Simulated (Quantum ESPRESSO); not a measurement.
# Effective band structure of ZnCd7S8 (Cd on 88 % of the Zn sites, one arrangement), part 4 of 5

Aim: the bands of ZnCd7S8 (Cd on 88 % of the Zn sites, one arrangement) unfolded onto the small cell's zone, to see what the second element does to them. Spin–orbit coupling is left out of the bands unless a step names it.

Quantum ESPRESSO 7.5; DFT, LDA, plane waves, ultrasoft GBRV pseudopotentials, scalar-relativistic.

So far, gap on the k-mesh (eV): step 2 (relaxation) 0.901.

The structure was built from a prototype and need not be the compound's stable phase.

## Step 4: Projected DOS and spectra (continued)

Maxima picked by a test of local sharpness, so broad peaks and shoulders can be missing; peaks within 0.45 eV of a curve's cut are left out. Valence peaks, by row:

| photon energy (eV) | binding energy (eV) | height (% of the maximum within 13 eV) | main shell | its share (%) |
| --- | --- | --- | --- | --- |
| 21.2 | 7.469 | 100 | Cd 4d | 94.26 |
| 21.2 | 6.069 | 13.56 | Zn 3d | 76.79 |
| 21.2 | 4.019 | 12.27 | S 3p | 91.77 |
| 21.2 | 3.169 | 4.475 | S 3p | 86.22 |
| 21.2 | 1.869 | 17.67 | S 3p | 91.23 |
| 21.2 | 1.319 | 19.76 | S 3p | 91.89 |
| 60 | 11.92 | 5.366 | Cd 4d | 52.17 |
| 60 | 7.319 | 100 | Cd 4d | 99.57 |
| 60 | 6.069 | 13.21 | Zn 3d | 83.48 |
| 600 | 11.92 | 10.77 | S 3s | 69.68 |
| 600 | 7.319 | 100 | Cd 4d | 99.06 |
| 600 | 6.069 | 27.78 | Zn 3d | 91.68 |
| 1487 | 11.92 | 13.38 | S 3s | 74.87 |
| 1487 | 7.319 | 100 | Cd 4d | 99.38 |
| 1487 | 6.069 | 13.41 | Zn 3d | 82.77 |
| 9252 | 11.92 | 49.47 | S 3s | 87.03 |
| 9252 | 7.319 | 100 | Cd 4d | 98.59 |
| 9252 | 6.069 | 6.392 | Zn 3d | 53.09 |
| 9252 | 4.019 | 10.28 | Cd 5s | 76.8 |
| 9252 | 2.119 | 4.757 | Cd 5s | 28.68 |

The intensity has structure finer than the step of the table below, so its rows give means over 0.5 eV, whole bins alone (the curve runs from -14.2 to 1.46 eV). Peaks (eV: height): Zn L-alpha -6.04: 99.9; S K-beta -7.54: 22.0, -4.04: 52.1, -1.34: 99.8; S L2,3 -11.94: 97.9.

Shapes are the site's partial DOS without matrix elements, which overweights lines from ligand s bands. Table of intensity by emission energy less the core level's binding energy, zero at the valence-band maximum; means over each step; values in % of the unpolarised maximum:

| emission energy less the core level's binding energy (eV) | Zn L-alpha | S K-beta | S L2,3 |
| --- | --- | --- | --- |
| -13.5 | 0.267 | 0.328 | 0.197 |
| -13.0 | 0.345 | 0.383 | 0.538 |
| -12.5 | 0.562 | 0.504 | 11.2 |
| -12.0 | 1.06 | 0.659 | 70.6 |
| -11.5 | 0.860 | 0.612 | 11.9 |
| -11.0 | 0.642 | 0.641 | 0.530 |
| -10.5 | 0.696 | 0.754 | 0.206 |
| -10.0 | 0.850 | 0.936 | 0.113 |
| -9.5 | 1.10 | 1.24 | 0.0728 |
| -9.0 | 1.52 | 1.83 | 0.0532 |
| -8.5 | 2.26 | 3.44 | 0.0448 |
| -8.0 | 3.84 | 10.4 | 0.0639 |
| -7.5 | 7.82 | 19.9 | 0.576 |
| -7.0 | 16.3 | 10.8 | 2.72 |
| -6.5 | 45.8 | 6.38 | 0.990 |
| -6.0 | 87.8 | 6.68 | 0.663 |
| -5.5 | 34.5 | 6.68 | 0.0505 |
| -5.0 | 11.0 | 12.5 | 0.0401 |
| -4.5 | 5.52 | 33.2 | 0.317 |
| -4.0 | 3.91 | 49.8 | 0.949 |
| -3.5 | 2.85 | 38.0 | 1.02 |
| -3.0 | 2.19 | 37.7 | 0.981 |
| -2.5 | 2.03 | 61.2 | 0.733 |
| -2.0 | 2.04 | 87.3 | 0.892 |
| -1.5 | 1.90 | 97.2 | 0.397 |
| -1.0 | 1.55 | 93.5 | 0.479 |
| -0.5 | 1.05 | 63.5 | 0.0878 |
| 0.0 | 0.640 | 28.4 | 0.0141 |
| 0.5 | 0.417 | 10.8 | 0.00667 |
| 1.0 | 0.319 | 5.60 | 0.00513 |

Sums over each group's atoms; left-over states aren't shared out by site. Site centres, by row:

| group | element | shell | occupied states | centre of occupied part (eV) | centre up to the window's top (eV) |
| --- | --- | --- | --- | --- | --- |
| Cd1 | Cd | 4d | 59.71 | -7.247 | -7.217 |
| Cd1 | Cd | 5s | 4.386 | -4.898 | 0.4433 |
| Cd1 | Cd | 5p | 7.269 | -4.809 | 0.5307 |
| Zn3 | Zn | 4s | 0.7855 | -5.904 | -0.3739 |
| Zn3 | Zn | 4p | 1.297 | -5.966 | -0.6251 |
| Zn3 | Zn | 3d | 9.963 | -5.981 | -5.965 |
| Cd6 | Cd | 4d | 9.943 | -7.203 | -7.172 |
| Cd6 | Cd | 5s | 0.729 | -5.053 | 0.4641 |
| Cd6 | Cd | 5p | 1.245 | -4.87 | 0.08653 |
| S9 | S | 3s | 6.284 | -11.26 | -8.982 |
| S9 | S | 3p | 17.92 | -2.476 | -1.422 |
| S10 | S | 3s | 6.296 | -11.22 | -8.909 |
| S10 | S | 3p | 17.93 | -2.415 | -1.394 |

The spectra weight each projected shell by its atomic cross section (Dirac–Hartree–Slater) and angular factor, for unpolarised light with the analyser at 60° from the beam. Broadening, on top of any smearing of the DOS itself: a Gaussian of 0.2 eV and a Lorentzian of 0.1 eV plus 0 times the binding energy (full widths). Curves are cut 10 eV under the photon energy, above any shell that the free atom's threshold puts out of reach, or at the lower edge of the window: 10.9 eV at 21.2 eV, 14.3 eV at 60 eV, 14.3 eV at 600 eV, 14.3 eV at 1486.7 eV and 14.3 eV at 9251.7 eV. Dipole terms alone, which is rough above 3 keV; no background, satellites or final-state effects.

How the area divides among the shells (%):

| shell | 21.2 eV | 60 eV | 600 eV | 1486.7 eV | 9251.7 eV |
| --- | --- | --- | --- | --- | --- |
| Cd 4d | 57.6 | 89.0 | 77.9 | 83.2 | 64.6 |
| Cd 5s | 0.0 | 0.1 | 0.5 | 0.9 | 8.3 |
| Cd 5p | 1.0 | 0.0 | 0.3 | 0.5 | 2.2 |
| Zn 3d | 3.4 | 5.3 | 10.8 | 5.0 | 1.2 |
| S 3s | 0.0 | 1.6 | 4.2 | 6.0 | 20.1 |
| S 3p | 37.9 | 3.9 | 6.2 | 4.2 | 2.6 |

## Step 5: Unfolding onto the small cell

The bands are solved at chosen points on the fixed potential, and their plane-wave coefficients give each state's weight in the small cell's zone.

bands.in

```
&control
  calculation = 'bands'
  prefix = 'pes'
  outdir = './tmp'
  pseudo_dir = './pp'
  verbosity = 'high'
/
&system
  ibrav = 0
  nat = 16
  ntyp = 3
  ecutwfc = 40.0
  ecutrho = 200.0
  occupations = 'smearing'
  nbnd = 96
  smearing = 'fd'
  degauss = 0.00147
/
&electrons
  conv_thr = 9.6e-08
  mixing_beta = 0.5
  electron_maxstep = 120
  diago_full_acc = .true.
/
ATOMIC_SPECIES
Cd 112.4140 cd_lda_v1.uspp.F.UPF
Zn 65.3800 zn_lda_v1.uspp.F.UPF
S 32.0600 s_lda_v1.4.uspp.F.UPF
CELL_PARAMETERS angstrom
 0.000000000 5.777376820 5.777376820
 5.777376820 0.000000000 5.777376820
 5.777376820 5.777376820 0.000000000
ATOMIC_POSITIONS crystal
Cd 0.001235220 -0.001235220 0.001235220
Cd 0.001235220 -0.001235220 0.498764780
Zn 0.000000000 0.500000000 -0.000000000
Cd 0.001235220 0.501235220 0.498764780
Cd 0.498764780 -0.001235220 0.001235220
Cd 0.500000000 -0.000000000 0.500000000
Cd 0.498764780 0.501235220 0.001235220
Cd 0.498764780 0.501235220 0.498764780
S 0.118542140 0.144373580 0.118542140
S 0.125211490 0.124929500 0.624929500
S 0.118542140 0.618542140 0.118542140
S 0.118542140 0.618542140 0.644373580
S 0.624929500 0.124929500 0.125211490
S 0.624929500 0.124929500 0.624929500
S 0.644373580 0.618542140 0.118542140
S 0.624929500 0.625211490 0.624929500
K_POINTS crystal
34
 0.00000000 0.00000000 0.00000000 1
 -0.10000000 -0.10000000 -0.10000000 1
 -0.20000000 -0.20000000 -0.20000000 1
 -0.30000000 -0.30000000 -0.30000000 1
 -0.40000000 -0.40000000 -0.40000000 1
 0.50000000 0.50000000 0.50000000 1
 ! [... 26 more points ...]
 0.12500000 0.12500000 0.25000000 1
 0.06250000 0.06250000 0.12500000 1
```

On the command line:

```console
$ OMP_NUM_THREADS=1 mpirun -n 8 pw.x -nk 8 -in bands.in > bands.out
```

The program printed:

```text
[banner, memory and clock lines left out]
Program PWSCF v.7.5 starts

          URL

     Atomic positions and unit cell read from directory:
     ./tmp/pes.save/

     Message from routine setup:
     using ibrav=0 with symmetry is DISCOURAGED, use correct ibrav instead

     G-vector sticks info

     bravais-lattice index     =            0
     lattice parameter (alat)  =      15.4399  a.u.
     unit-cell volume          =    2602.6674 (a.u.)^3
     number of atoms/cell      =           16
     number of atomic types    =            3
     number of electrons       =       152.00
     number of Kohn-Sham states=           96
     kinetic-energy cutoff     =      40.0000  Ry
     charge density cutoff     =     200.0000  Ry
     Exchange-correlation=  SLA  PZ   NOGX NOGC
                           (   1   1   0   0   0   0   0)

     celldm(1)=  15.439903  celldm(2)=   0.000000  celldm(3)=   0.000000
     celldm(4)=   0.000000  celldm(5)=   0.000000  celldm(6)=   0.000000

     crystal axes: (cart. coord. in units of alat)
               a(1) = (   0.000000   0.707107   0.707107 )
               a(2) = (   0.707107   0.000000   0.707107 )
               a(3) = (   0.707107   0.707107   0.000000 )

     reciprocal axes: (cart. coord. in units 2 pi/alat)
               b(1) = ( -0.707107  0.707107  0.707107 )
               b(2) = (  0.707107 -0.707107  0.707107 )
               b(3) = (  0.707107  0.707107 -0.707107 )

     PseudoPot. # 1 for Cd read from file:
     ./pp/cd_lda_v1.uspp.F.UPF
     Pseudo is Ultrasoft + core correction, Zval = 12.0
     Generated by new atomic code, or converted to UPF format
     Using radial grid of  889 points,  6 beta functions with:
                l(1) =   0
                l(2) =   0
                l(3) =   1
                l(4) =   1
                l(5) =   2
                l(6) =   2
     Q(r) pseudized with  6 coefficients,  rinner =    1.000   1.000   1.000
                                                       1.000   1.000

     PseudoPot. # 2 for Zn read from file:
     ./pp/zn_lda_v1.uspp.F.UPF
     Pseudo is Ultrasoft, Zval = 20.0
     Generated by new atomic code, or converted to UPF format
     Using radial grid of  943 points,  6 beta functions with:
                l(1) =   0
                l(2) =   0
                l(3) =   1
                l(4) =   1
                l(5) =   2
                l(6) =   2
     Q(r) pseudized with  8 coefficients,  rinner =    1.100   1.100   1.100
                                                       1.100   1.100

     PseudoPot. # 3 for S  read from file:
     ./pp/s_lda_v1.4.uspp.F.UPF
     Pseudo is Ultrasoft + core correction, Zval =  6.0
     Generated by new atomic code, or converted to UPF format
     Using radial grid of  907 points,  6 beta functions with:
                l(1) =   0
                l(2) =   0
                l(3) =   1
                l(4) =   1
                l(5) =   2
                l(6) =   2
     Q(r) pseudized with  8 coefficients,  rinner =    1.300   1.300   1.300
                                                       1.300   1.300

     atomic species   valence    mass     pseudopotential
     Cd               12.00   112.41400     Cd( 1.00)
     Zn               20.00    65.38000     Zn( 1.00)
     S                 6.00    32.06000     S ( 1.00)

     24 Sym. Ops. (no inversion) found (20 have fractional translation)

                                    s                        frac. trans.

      isym =  1     identity

 cryst.   s( 1) = (     1          0          0      )
                  (     0          1          0      )
                  (     0          0          1      )

 cart.    s( 1) = (  1.0000000 -0.0000000  0.0000000 )
                  ( -0.0000000  1.0000000  0.0000000 )
                  ( -0.0000000  0.0000000  1.0000000 )

      isym =  2     180 deg rotation - cart. axis [0,0,1]

 cryst.   s( 2) = (     0          1         -1      )    f =( -0.5000000 )
                  (     1          0         -1      )       ( -0.5000000 )
                  (     0          0         -1      )       (  0.5000000 )

 cart.    s( 2) = ( -1.0000000  0.0000000  0.0000000 )    f =( -0.0000000 )
                  (  0.0000000 -1.0000000  0.0000000 )       ( -0.0000000 )
                  (  0.0000000 -0.0000000  1.0000000 )       ( -0.7071068 )

      isym =  3     180 deg rotation - cart. axis [0,1,0]

 cryst.   s( 3) = (     0         -1          1      )
                  (     0         -1          0      )
                  (     1         -1          0      )

 cart.    s( 3) = ( -1.0000000 -0.0000000 -0.0000000 )
                  (  0.0000000  1.0000000 -0.0000000 )
                  (  0.0000000  0.0000000 -1.0000000 )

      isym =  4     180 deg rotation - cart. axis [1,0,0]

 cryst.   s( 4) = (    -1          0          0      )    f =(  0.5000000 )
                  (    -1          0          1      )       ( -0.5000000 )
                  (    -1          1          0      )       ( -0.5000000 )

 cart.    s( 4) = (  1.0000000  0.0000000 -0.0000000 )    f =( -0.7071068 )
                  ( -0.0000000 -1.0000000 -0.0000000 )       ( -0.0000000 )
                  ( -0.0000000 -0.0000000 -1.0000000 )       ( -0.0000000 )

      isym =  5     120 deg rotation - cart. axis [-1,-1,-1]

 cryst.   s( 5) = (     0          0          1      )    f =( -0.5000000 )
                  (     1          0          0      )       ( -0.5000000 )
                  (     0          1          0      )       ( -0.0000000 )

 cart.    s( 5) = (  0.0000000  1.0000000 -0.0000000 )    f =( -0.3535534 )
                  (  0.0000000 -0.0000000  1.0000000 )       ( -0.3535534 )
                  (  1.0000000 -0.0000000  0.0000000 )       ( -0.7071068 )

      isym =  6     120 deg rotation - cart. axis [-1,1,1]

 cryst.   s( 6) = (     1         -1          0      )    f =( -0.0000000 )
                  (     0         -1          1      )       ( -0.0000000 )
                  (     0         -1          0      )       ( -0.5000000 )

 cart.    s( 6) = ( -0.0000000 -1.0000000 -0.0000000 )    f =( -0.3535534 )
                  ( -0.0000000  0.0000000  1.0000000 )       ( -0.3535534 )
                  ( -1.0000000  0.0000000  0.0000000 )       ( -0.0000000 )

      isym =  7     120 deg rotation - cart. axis [1,1,-1]

 cryst.   s( 7) = (    -1          1          0      )    f =(  0.5000000 )
[...]
cart.    s( 7) = ( -0.0000000  1.0000000  0.0000000 )    f =( -0.3535534 )
[...]
isym =  8     120 deg rotation - cart. axis [1,-1,1]

 cryst.   s( 8) = (     0          0         -1      )    f =(  0.0000000 )
[...]
k(    7) = (   0.2828427   0.2828427   0.2828427), wk =   0.0588235
        k(    8) = (   0.2121320   0.2121320   0.2121320), wk =   0.0588235
        k(    9) = (   0.1414214   0.1414214   0.1414214), wk =   0.0588235
        k(   10) = (   0.0707107   0.0707107   0.0707107), wk =   0.0588235
        k(   11) = (   0.0000000   0.1414214  -0.0000000), wk =   0.0588235
        k(   12) = (   0.0000000   0.2828427  -0.0000000), wk =   0.0588235
        k(   13) = (  -0.0000000   0.4242641   0.0000000), wk =   0.0588235
        k(   14) = (   0.0000000   0.5656854  -0.0000000), wk =   0.0588235
        k(   15) = (   0.0000000   0.7071068   0.0000000), wk =   0.0588235
        k(   16) = (  -0.0000000  -0.5656854   0.0000000), wk =   0.0588235
[...]
cryst. coord.
[...]
k(   27) = (   0.5000000   0.5000000   0.0000000), wk =   0.0588235
        k(   28) = (   0.4375000   0.4375000  -0.1250000), wk =   0.0588235
        k(   29) = (   0.3750000   0.3750000  -0.2500000), wk =   0.0588235
        k(   30) = (   0.3125000   0.3125000  -0.3750000), wk =   0.0588235
        k(   31) = (   0.2500000   0.2500000   0.5000000), wk =   0.0588235
        k(   32) = (   0.1875000   0.1875000   0.3750000), wk =   0.0588235
        k(   33) = (   0.1250000   0.1250000   0.2500000), wk =   0.0588235
        k(   34) = (   0.0625000   0.0625000   0.1250000), wk =   0.0588235

     Dense  grid:   124389 G-vectors     FFT dimensions: (  72,  72,  72)

     Smooth grid:    89115 G-vectors     FFT dimensions: (  64,  64,  64)

     Dynamical RAM for                 wfc:      16.29 MB

     Dynamical RAM for     wfc (w. buffer):      16.29 MB

     Dynamical RAM for           str. fact:       5.69 MB

     Dynamical RAM for           local pot:       0.00 MB

     Dynamical RAM for          nlocal pot:      48.86 MB

     Dynamical RAM for                qrad:       3.41 MB

     Dynamical RAM for          rho,v,vnew:      14.24 MB

     Dynamical RAM for           G-vectors:       7.80 MB

     Dynamical RAM for          h,s,v(r/c):       1.69 MB

     Dynamical RAM for          <psi|beta>:       0.42 MB

     Dynamical RAM for                 psi:      32.58 MB

     Dynamical RAM for                hpsi:      32.58 MB

     Dynamical RAM for                spsi:      32.58 MB

     Dynamical RAM for      wfcinit/wfcrot:      32.79 MB

     Dynamical RAM for           addusdens:      47.69 MB

     Check: negative core charge=   -0.000001

     The potential is recalculated from file :
     ./tmp/pes.save/charge-density

     negative rho (up, down):  1.580E-01 0.000E+00
     Starting wfcs are  108 randomized atomic wfcs

     Band Structure Calculation
     Davidson diagonalization with overlap

     Computing kpt #:     1  of     5 on this pool

     Computing kpt #:     2  of     5 on this pool

     Computing kpt #:     3  of     5 on this pool
     c_bands:  1 eigenvalues not converged

     Computing kpt #:     4  of     5 on this pool

     Computing kpt #:     5  of     5 on this pool

     ethr =  6.32E-11,  avg # of iterations =107.2

     End of band structure calculation

          k = 0.0000 0.0000 0.0000 ( 11113 PWs)   bands (ev):

  -118.6342 -73.2680 -73.2680 -73.2680  -6.9984  -6.5289  -6.4643  -6.4643
    -6.4643  -6.3137  -6.3137  -6.3137  -2.2423  -2.2423  -2.2423  -2.1347
    -2.1347  -2.1347  -2.1333  -2.1333  -2.0652  -2.0399  -2.0399  -2.0399
    -2.0083  -2.0083  -1.8868  -1.8868  -1.8868  -1.7716  -1.7716  -1.7716
    -1.7609  -1.7609  -1.7262  -1.7262  -1.7262  -1.6740  -1.6729  -1.6729
    -1.6217  -1.6217  -1.6217  -1.3826  -1.3261  -1.3261  -1.3261  -0.5321
    -0.5321  -0.5321  -0.5249  -0.5249   0.6404   0.8847   0.8847   0.8847
     1.2117   1.4392   1.4392   3.4636   3.4636   3.4636   3.5505   3.5505
     3.5505   4.6226   4.6226   4.6226   4.7226   4.7226   4.7226   4.8014
     4.8014   5.4985   5.4985   5.4985   6.3992   8.2035   8.2585   8.2585
     8.2585   8.7988   8.7988   8.7988   9.5161   9.5161   9.7639  11.7538
    11.7538  11.7538  12.1994  12.1994  12.2623  12.2623  12.2623  12.4527

          k =-0.0707-0.0707-0.0707 ( 11092 PWs)   bands (ev):

  -118.6342 -73.2680 -73.2680 -73.2680  -6.9865  -6.5309  -6.4706  -6.4611
    -6.4611  -6.3183  -6.3174  -6.3174  -2.2386  -2.2386  -2.2363  -2.1347
    -2.1347  -2.1309  -2.1309  -2.1290  -2.0707  -2.0393  -2.0393  -2.0318
    -2.0066  -2.0066  -1.8921  -1.8921  -1.8918  -1.7790  -1.7752  -1.7752
[...]
k =-0.1414-0.1414-0.1414 ( 11134 PWs)   bands (ev):

[...]
k =-0.2121-0.2121-0.2121 ( 11128 PWs)   bands (ev):

[...]
k =-0.2828-0.2828-0.2828 ( 11138 PWs)   bands (ev):

[...]
k = 0.3536 0.3536 0.3536 ( 11180 PWs)   bands (ev):

[...]
k = 0.2828 0.2828 0.2828 ( 11138 PWs)   bands (ev):

[...]
k = 0.2121 0.2121 0.2121 ( 11128 PWs)   bands (ev):

[...]
k = 0.1414 0.1414 0.1414 ( 11134 PWs)   bands (ev):

[...]
k = 0.0707 0.0707 0.0707 ( 11092 PWs)   bands (ev):

[...]
k = 0.0000 0.1414-0.0000 ( 11118 PWs)   bands (ev):

[...]
k = 0.0000 0.2828-0.0000 ( 11138 PWs)   bands (ev):

[...]
k =-0.0000 0.4243 0.0000 ( 11162 PWs)   bands (ev):

[...]
k = 0.0000 0.5657-0.0000 ( 11106 PWs)   bands (ev):

[...]
k = 0.0000 0.7071 0.0000 ( 11094 PWs)   bands (ev):

[...]
k =-0.0000-0.5657 0.0000 ( 11106 PWs)   bands (ev):

[...]
k = 0.0000-0.4243-0.0000 ( 11162 PWs)   bands (ev):

[...]
k =-0.0000-0.2828 0.0000 ( 11138 PWs)   bands (ev):

[...]
k =-0.0000-0.1414 0.0000 ( 11118 PWs)   bands (ev):

[...]
k = 0.0884 0.0000 0.0884 ( 11113 PWs)   bands (ev):

[...]
k = 0.1768 0.0000 0.1768 ( 11119 PWs)   bands (ev):

[...]
k = 0.2652 0.0000 0.2652 ( 11149 PWs)   bands (ev):

[...]
k = 0.3536 0.0000 0.3536 ( 11100 PWs)   bands (ev):

[...]
k = 0.2652 0.2652-0.7071 ( 11112 PWs)   bands (ev):

[...]
k = 0.1768 0.1768-0.7071 ( 11088 PWs)   bands (ev):

[...]
k = 0.0884 0.0884-0.7071 ( 11102 PWs)   bands (ev):

[...]
k = 0.0000 0.0000 0.7071 ( 11094 PWs)   bands (ev):

[...]
k =-0.0884-0.0884 0.7071 ( 11102 PWs)   bands (ev):

[...]
k =-0.1768-0.1768 0.7071 ( 11088 PWs)   bands (ev):

[...]
k =-0.2652-0.2652 0.7071 ( 11112 PWs)   bands (ev):

[...]
k = 0.3536 0.3536 0.0000 ( 11100 PWs)   bands (ev):

[...]
k = 0.2652 0.2652 0.0000 ( 11149 PWs)   bands (ev):

[...]
k = 0.1768 0.1768 0.0000 ( 11119 PWs)   bands (ev):

[...]
k = 0.0884 0.0884 0.0000 ( 11113 PWs)   bands (ev):

[...]
-1.7603  -1.7603  -1.7335  -1.7302  -1.7266  -1.6772  -1.6761  -1.6760
    -1.6354  -1.6221  -1.6180  -1.4045  -1.3492  -1.3296  -1.3187  -0.5463
    -0.5360  -0.5344  -0.5242  -0.5226   0.6856   0.9072   0.9441   0.9790
     1.2456   1.4562   1.4771   3.4038   3.4608   3.4705   3.5275   3.5547
     3.5643   4.5022   4.5922   4.5951   4.6303   4.6862   4.6965   4.7665
     4.7804   5.2198   5.4533   5.4892   6.6622   8.2612   8.3167   8.3855
     8.3910   8.8605   8.8706   8.8927   9.5578   9.5822   9.8196  11.6780
    11.7786  11.8080  12.0653  12.0869  12.1670  12.2878  12.3175  12.3490

     XML data file, pseudopotentials, collected wavefunctions

                                        0.00s GPU  (     504 calls)

[... further rows ...]
```

Run time: 5.5 min. Hardware: 8 MPI ranks of Arm Neoverse V1, shared host; 44 min of CPU time.

[end of part 4 of 5]

[Logs are printed without paths, hosts, clocks, repeated set-up lines and the standing remarks that a program may print on its own settings, such as how far it seeks lower states.]

[Hosts, paths, dates, database ids (printed as entryN), source tags and the programs' standing remarks are cut or masked in the printed files.]

[Maps of the electrostatic potential energy from the unnamed code leave out the sawtooth potential of an applied field or a dipole correction, so their vacuum need not be flat; work functions include it.]
